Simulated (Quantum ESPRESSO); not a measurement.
# two Cr on Al sites of AlN, 4.37 Å apart: which magnetic order is lowest

Wanted: the moments of two Cr on Al sites of AlN, 4.37 Å apart and the energy of each order that was tried.

Method: PBE; plane waves with GBRV 1.5 PBE potentials, no spin-orbit coupling, in Quantum ESPRESSO 7.5.

## Step 1: The starting structure

The cell holds 16 atoms: 2 Cr, 6 Al and 8 N. Cell: a = 6.224 Å, b = 6.224 Å, c = 4.982 Å, α = 90.0°, β = 90.0°, γ = 120.0°. It derives from AlN.

The lattice constants of the host were typed from memory of published values.

## Step 2: Run 1, typed as ferro ++

The signs are those of the starting moments on the seeded atoms, the atoms that are given a moment.

pw.in reads:

```
&CONTROL
  calculation = 'scf'
  prefix = 'pwscf'
  outdir = './tmp'
  pseudo_dir = './pseudo'
  disk_io = 'nowf'
/
&SYSTEM
  ibrav = 0
  celldm(1) = 8
  nat = 16
  ntyp = 3
  ecutwfc = 40
  ecutrho = 280
  nbnd = 64
  occupations = 'smearing'
  smearing = 'fd'
  degauss = 0.00367493
  nspin = 2
  starting_magnetization(1) = 0.2857
  starting_magnetization(2) = 0
  starting_magnetization(3) = 0
/
&ELECTRONS
  conv_thr = 3.2d-08
  electron_maxstep = 150
  mixing_beta = 0.3
/
ATOMIC_SPECIES
Cr     51.9961 cr_pbe_v1.5.uspp.F.UPF
Al     26.9815 al_pbe_v1.uspp.F.UPF
N      14.0070 n_pbe_v1.2.uspp.F.UPF
CELL_PARAMETERS alat
   1.4702069249588    0.0000000000000    0.0000000000000
  -0.7351034624794    1.2732365191053    0.0000000000000
   0.0000000000000    0.0000000000000    1.1768269441107
ATOMIC_POSITIONS crystal
Cr      0.1666666700    0.3333333300    0.0000000000
Al      0.3333333300    0.1666666700    0.5000000000
N       0.1666666700    0.3333333300    0.3820000000
N       0.3333333300    0.1666666700    0.8820000000
Al      0.1666666700    0.8333333300    0.0000000000
Al      0.3333333300    0.6666666700    0.5000000000
N       0.1666666700    0.8333333300    0.3820000000
N       0.3333333300    0.6666666700    0.8820000000
Al      0.6666666700    0.3333333300    0.0000000000
Al      0.8333333300    0.1666666700    0.5000000000
N       0.6666666700    0.3333333300    0.3820000000
N       0.8333333300    0.1666666700    0.8820000000
Al      0.6666666700    0.8333333300    0.0000000000
Cr      0.8333333300    0.6666666700    0.5000000000
N       0.6666666700    0.8333333300    0.3820000000
N       0.8333333300    0.6666666700    0.8820000000
K_POINTS automatic
5 5 5 0 0 0
```

Started as:

```console
$ OMP_NUM_THREADS=1 mpirun -n 4 pw.x -nk 4 -in pw.in > pw.out
```

What it wrote:

```text
Program PWSCF v.7.5 starts

     Message from routine setup:
     using ibrav=0 with symmetry is DISCOURAGED, use correct ibrav instead

     K-points division:     npool     =       4
     Subspace diagonalization in iterative solution of the eigenvalue problem:

     G-vector sticks info
     --------------------
     sticks:   dense  smooth     PW     G-vecs:    dense   smooth      PW
     Sum        2677    1519    433                89175    38515    5817

     Using Slab Decomposition

     bravais-lattice index     =            0
     lattice parameter (alat)  =       8.0000  a.u.
     unit-cell volume          =    1127.8987 (a.u.)^3
     number of atoms/cell      =           16
     number of atomic types    =            3
     number of electrons       =        86.00
     number of Kohn-Sham states=           64
     kinetic-energy cutoff     =      40.0000  Ry
     charge density cutoff     =     280.0000  Ry
     scf convergence threshold =      3.2E-08
     mixing beta               =       0.3000
     number of iterations used =            8  plain     mixing
     Exchange-correlation= SLA  PW   PBE  PBE
                           (   1   4   3   4   0   0   0)

     celldm(1)=   8.000000  celldm(2)=   0.000000  celldm(3)=   0.000000
     celldm(4)=   0.000000  celldm(5)=   0.000000  celldm(6)=   0.000000

     crystal axes: (cart. coord. in units of alat)
               a(1) = (   1.470207   0.000000   0.000000 )
               a(2) = (  -0.735103   1.273237   0.000000 )
               a(3) = (   0.000000   0.000000   1.176827 )

     reciprocal axes: (cart. coord. in units 2 pi/alat)
               b(1) = (  0.680176  0.392700 -0.000000 )
               b(2) = (  0.000000  0.785400  0.000000 )
               b(3) = (  0.000000 -0.000000  0.849743 )

     PseudoPot. # 1 for Cr read from file:
     cr_pbe_v1.5.uspp.F.UPF
     Pseudo is Ultrasoft + core correction, Zval = 14.0
     Generated by new atomic code, or converted to UPF format
     Using radial grid of  857 points,  6 beta functions with:
                l(1) =   0
                l(2) =   0
                l(3) =   1
                l(4) =   1
                l(5) =   2
                l(6) =   2
     Q(r) pseudized with  8 coefficients,  rinner =    0.950   0.950   0.950
                                                       0.950   0.950

     PseudoPot. # 2 for Al read from file:
     al_pbe_v1.uspp.F.UPF
     Pseudo is Ultrasoft + core correction, Zval =  3.0
     Generated by new atomic code, or converted to UPF format
     Using radial grid of  893 points,  3 beta functions with:
                l(1) =   0
                l(2) =   1
                l(3) =   2
     Q(r) pseudized with  8 coefficients,  rinner =    0.900   0.900   0.900
                                                       0.900   0.900

     PseudoPot. # 3 for N  read from file:
     n_pbe_v1.2.uspp.F.UPF
     Pseudo is Ultrasoft + core correction, Zval =  5.0
     Generated by new atomic code, or converted to UPF format
     Using radial grid of  729 points,  4 beta functions with:
                l(1) =   0
                l(2) =   0
                l(3) =   1
                l(4) =   1
     Q(r) pseudized with  8 coefficients,  rinner =    0.900   0.900   0.900

     atomic species   valence    mass     pseudopotential
     Cr               14.00    51.99610     Cr( 1.00)
     Al                3.00    26.98150     Al( 1.00)
     N                 5.00    14.00700     N ( 1.00)

     Starting magnetic structure
     atomic species   magnetization
     Cr              0.286
     Al              0.000
     N               0.000

     12 Sym. Ops. (no inversion) found (10 have fractional translation)

   Cartesian axes

     site n.     atom                  positions (alat units)
         1        Cr     tau(   1) = (   0.0000000   0.4244122   0.0000000  )
         2        Al     tau(   2) = (   0.3675517   0.2122061   0.5884135  )
         3        N      tau(   3) = (   0.0000000   0.4244122   0.4495479  )
         4        N      tau(   4) = (   0.3675517   0.2122061   1.0379614  )
         5        Al     tau(   5) = (  -0.3675517   1.0610304   0.0000000  )
         6        Al     tau(   6) = (  -0.0000000   0.8488244   0.5884135  )
         7        N      tau(   7) = (  -0.3675517   1.0610304   0.4495479  )
         8        N      tau(   8) = (  -0.0000000   0.8488244   1.0379614  )
         9        Al     tau(   9) = (   0.7351035   0.4244122   0.0000000  )
        10        Al     tau(  10) = (   1.1026552   0.2122061   0.5884135  )
        11        N      tau(  11) = (   0.7351035   0.4244122   0.4495479  )
        12        N      tau(  12) = (   1.1026552   0.2122061   1.0379614  )
        13        Al     tau(  13) = (   0.3675517   1.0610304   0.0000000  )
        14        Cr     tau(  14) = (   0.7351035   0.8488244   0.5884135  )
        15        N      tau(  15) = (   0.3675517   1.0610304   0.4495479  )
        16        N      tau(  16) = (   0.7351035   0.8488244   1.0379614  )

     number of k points=    15  Fermi-Dirac smearing, width (Ry)=  0.0037
                       cart. coord. in units 2pi/alat
        k(    1) = (   0.0000000   0.0000000   0.0000000), wk =   0.0080000
        k(    2) = (   0.0000000   0.0000000   0.1699485), wk =   0.0160000
        k(    3) = (   0.0000000   0.0000000   0.3398970), wk =   0.0160000
        k(    4) = (   0.0000000   0.1570800   0.0000000), wk =   0.0480000
        k(    5) = (   0.0000000   0.1570800   0.1699485), wk =   0.0960000
        [... 10 further k-points ...]

     Dense  grid:    89175 G-vectors     FFT dimensions: (  64,  64,  54)

     Smooth grid:    38515 G-vectors     FFT dimensions: (  48,  48,  40)

     Check: negative core charge=   -0.000002
     Generating pointlists ...
     new r_m :   0.1842 (alat units)  1.4736 (a.u.) for type    1
     new r_m :   0.1842 (alat units)  1.4736 (a.u.) for type    2
     new r_m :   0.1842 (alat units)  1.4736 (a.u.) for type    3

     Initial potential from superposition of free atoms

     starting charge      83.9851, renormalised to      86.0000

     negative rho (up, down):  1.117E-03 5.818E-04
     Starting wfcs are   76 randomized atomic wfcs

     Self-consistent Calculation

     iteration #  1     ecut=    40.00 Ry     beta= 0.30
     Davidson diagonalization with overlap
     ethr =  1.00E-02,  avg # of iterations =  3.7

     negative rho (up, down):  0.000E+00 2.823E-03

     total energy              =    -552.87931973 Ry
     estimated scf accuracy    <       3.84324682 Ry

     total magnetization       =     6.00 Bohr mag/cell
     absolute magnetization    =     6.29 Bohr mag/cell

     iteration #  2     ecut=    40.00 Ry     beta= 0.30
     Davidson diagonalization with overlap
     ethr =  4.47E-03,  avg # of iterations =  2.0

     negative rho (up, down):  0.000E+00 3.924E-03

     total energy              =    -553.31152905 Ry
     estimated scf accuracy    <       0.57807036 Ry

     total magnetization       =     6.00 Bohr mag/cell
     absolute magnetization    =     6.60 Bohr mag/cell

     iteration #  3     ecut=    40.00 Ry     beta= 0.30
     Davidson diagonalization with overlap
     ethr =  6.72E-04,  avg # of iterations =  2.7

     negative rho (up, down):  0.000E+00 4.970E-03

     total energy              =    -553.41782256 Ry
     estimated scf accuracy    <       0.28328850 Ry

     total magnetization       =     6.00 Bohr mag/cell
     absolute magnetization    =     6.40 Bohr mag/cell

     [... further iterations left out ...]

     iteration #  9     ecut=    40.00 Ry     beta= 0.30
     Davidson diagonalization with overlap
     ethr =  1.78E-08,  avg # of iterations =  2.0

     negative rho (up, down):  0.000E+00 7.182E-03

     total energy              =    -553.46053886 Ry
     estimated scf accuracy    <       0.00000171 Ry

     total magnetization       =     6.00 Bohr mag/cell
     absolute magnetization    =     6.43 Bohr mag/cell

     iteration # 10     ecut=    40.00 Ry     beta= 0.30
     Davidson diagonalization with overlap
     ethr =  1.99E-09,  avg # of iterations =  2.1

     negative rho (up, down):  0.000E+00 7.176E-03

     total energy              =    -553.46054005 Ry
     estimated scf accuracy    <       0.00000052 Ry

     total magnetization       =     6.00 Bohr mag/cell
     absolute magnetization    =     6.43 Bohr mag/cell

     iteration # 11     ecut=    40.00 Ry     beta= 0.30
     Davidson diagonalization with overlap
     ethr =  6.10E-10,  avg # of iterations =  2.0

     negative rho (up, down):  0.000E+00 7.176E-03

     total energy              =    -553.46054055 Ry
     estimated scf accuracy    <       0.00000005 Ry

     total magnetization       =     6.00 Bohr mag/cell
     absolute magnetization    =     6.43 Bohr mag/cell

     iteration # 12     ecut=    40.00 Ry     beta= 0.30
     Davidson diagonalization with overlap
     ethr =  6.03E-11,  avg # of iterations =  2.0

     negative rho (up, down):  0.000E+00 7.175E-03

     Magnetic moment per site  (integrated on atomic sphere of radius R)
     atom   1 (R=0.184)  charge= 10.7402  magn=  2.1102
     atom   2 (R=0.184)  charge=  0.4631  magn=  0.0151
     atom   3 (R=0.184)  charge=  4.1688  magn=  0.0016
     atom   4 (R=0.184)  charge=  4.1680  magn= -0.0042
     atom   5 (R=0.184)  charge=  0.4631  magn=  0.0151
     atom   6 (R=0.184)  charge=  0.4631  magn=  0.0151
     atom   7 (R=0.184)  charge=  4.1680  magn= -0.0042
     atom   8 (R=0.184)  charge=  4.1680  magn= -0.0042
     atom   9 (R=0.184)  charge=  0.4631  magn=  0.0151
     atom  10 (R=0.184)  charge=  0.4631  magn=  0.0151
     atom  11 (R=0.184)  charge=  4.1680  magn= -0.0042
     atom  12 (R=0.184)  charge=  4.1680  magn= -0.0042
     atom  13 (R=0.184)  charge=  0.4631  magn=  0.0151
     atom  14 (R=0.184)  charge= 10.7402  magn=  2.1102
     atom  15 (R=0.184)  charge=  4.1680  magn= -0.0042
     atom  16 (R=0.184)  charge=  4.1688  magn=  0.0016

     End of self-consistent calculation

     [... lines left out ...]
     the Fermi energy is    11.2487 ev

!    total energy              =    -553.46054085 Ry
     estimated scf accuracy    <       0.00000001 Ry
     smearing contrib. (-TS)   =      -0.00236160 Ry
     internal energy E=F+TS    =    -553.45817925 Ry

     The total energy is F=E-TS. E is the sum of the following terms:
     one-electron contribution =    -269.72074464 Ry
     hartree contribution      =     182.12700619 Ry
     xc contribution           =    -115.46823166 Ry
     ewald contribution        =    -350.39620914 Ry

     total magnetization       =     6.00 Bohr mag/cell
     absolute magnetization    =     6.43 Bohr mag/cell

     convergence has been achieved in  12 iterations

=------------------------------------------------------------------------------=
   JOB DONE.
=------------------------------------------------------------------------------=
```

Wall time 67 s (4 MPI ranks of Intel Xeon at 2.70GHz, shared host); peak memory 0.98 GiB.

Spin moment in the atom's sphere by atom:

```tsv
atom	spin moment in the atom's sphere (μB)
Cr1	2.11
Al2	0.02
N3	0.00
N4	0.00
Al5	0.02
Al6	0.02
N7	0.00
N8	0.00
Al9	0.02
Al10	0.02
N11	0.00
N12	0.00
Al13	0.02
Cr14	2.11
N15	0.00
N16	0.00
```

This step gave:

```
smearing term TS       : 0.03213 eV
magnetization          : 6 μB
absolute magnetization : 6.432 μB
final state            : ferromagnetic
```

Spin density in the ac plane at fractional y = 0.333, with atoms of Cr and N and Al within 0.2 Å of it.

Ten even steps from '0' (-0.1 e/Å³) to '9' (2.8 e/Å³), each cell a mean:
```
02773000000000000
00111000000000000
00000000000000000
00000000000000000
00000000000000000
00000000000000000
00000000000000000
00000000000000000
00000000000000000
00000000000000000
00000000000000000
01332000000000000
03993000000000000
```
Columns run along a (6.2 Å), rows up along c (5.0 Å). Atoms in or near the plane, at fractional coordinates: Cr at (0.17, 0.00), N at (0.17, 0.38), Al at (0.67, 0.00), N at (0.67, 0.38).

Valence density in the ac plane at fractional y = 0.333, with atoms of Cr and N and Al within 0.2 Å of it. It is the smooth field of the valence electrons, not physical close to the nuclei.

Values in units of 1e0 e/Å³, 7 rows by 16 columns, each cell a mean:
```
0.5 2.4 7.8 7.2 1.7 0.5 0.5 0.5 0.4 0.2 0.1 0.1 0.2 0.4 0.5 0.5
0.2 0.2 0.2 0.2 0.2 0.2 0.3 0.3 0.2 0.1 0.1 0.1 0.2 0.2 0.3 0.3
0.2 0.2 0.2 0.2 0.2 0.2 0.1 0.1 0.2 0.2 0.2 0.2 0.2 0.2 0.1 0.1
0.4 1.1 2.0 1.9 0.9 0.4 0.2 0.2 0.4 1.1 2.1 2.0 1.0 0.4 0.2 0.2
0.5 1.6 3.0 2.9 1.3 0.4 0.2 0.2 0.5 1.6 3.0 2.9 1.3 0.4 0.2 0.2
0.2 0.6 1.2 1.1 0.5 0.2 0.1 0.1 0.2 0.4 0.8 0.7 0.4 0.2 0.1 0.1
0.4 3.7 9.7 9.5 2.6 0.4 0.2 0.2 0.2 0.1 0.3 0.3 0.1 0.2 0.2 0.2
```
Columns run along a (6.2 Å), rows up along c (5.0 Å). Atoms in or near the plane, at fractional coordinates: Cr at (0.17, 0.00), N at (0.17, 0.38), Al at (0.67, 0.00), N at (0.67, 0.38).

(Continued in part 2 of 2.)

[Logs and program files are shortened in this print: banners, set-up blocks, solver, clock and traceback lines can be left out without a mark of their own.]

[Logs are printed without paths, hosts, clocks, repeated set-up lines and the standing remarks that a program may print on its own settings, such as how far it seeks lower states.]

[Hosts, paths, dates, database ids (printed as entryN), source tags and the programs' standing remarks are cut or masked in the printed files.]

[Where a cell is said to come from a database of computed structures, the database is the Materials Project.]
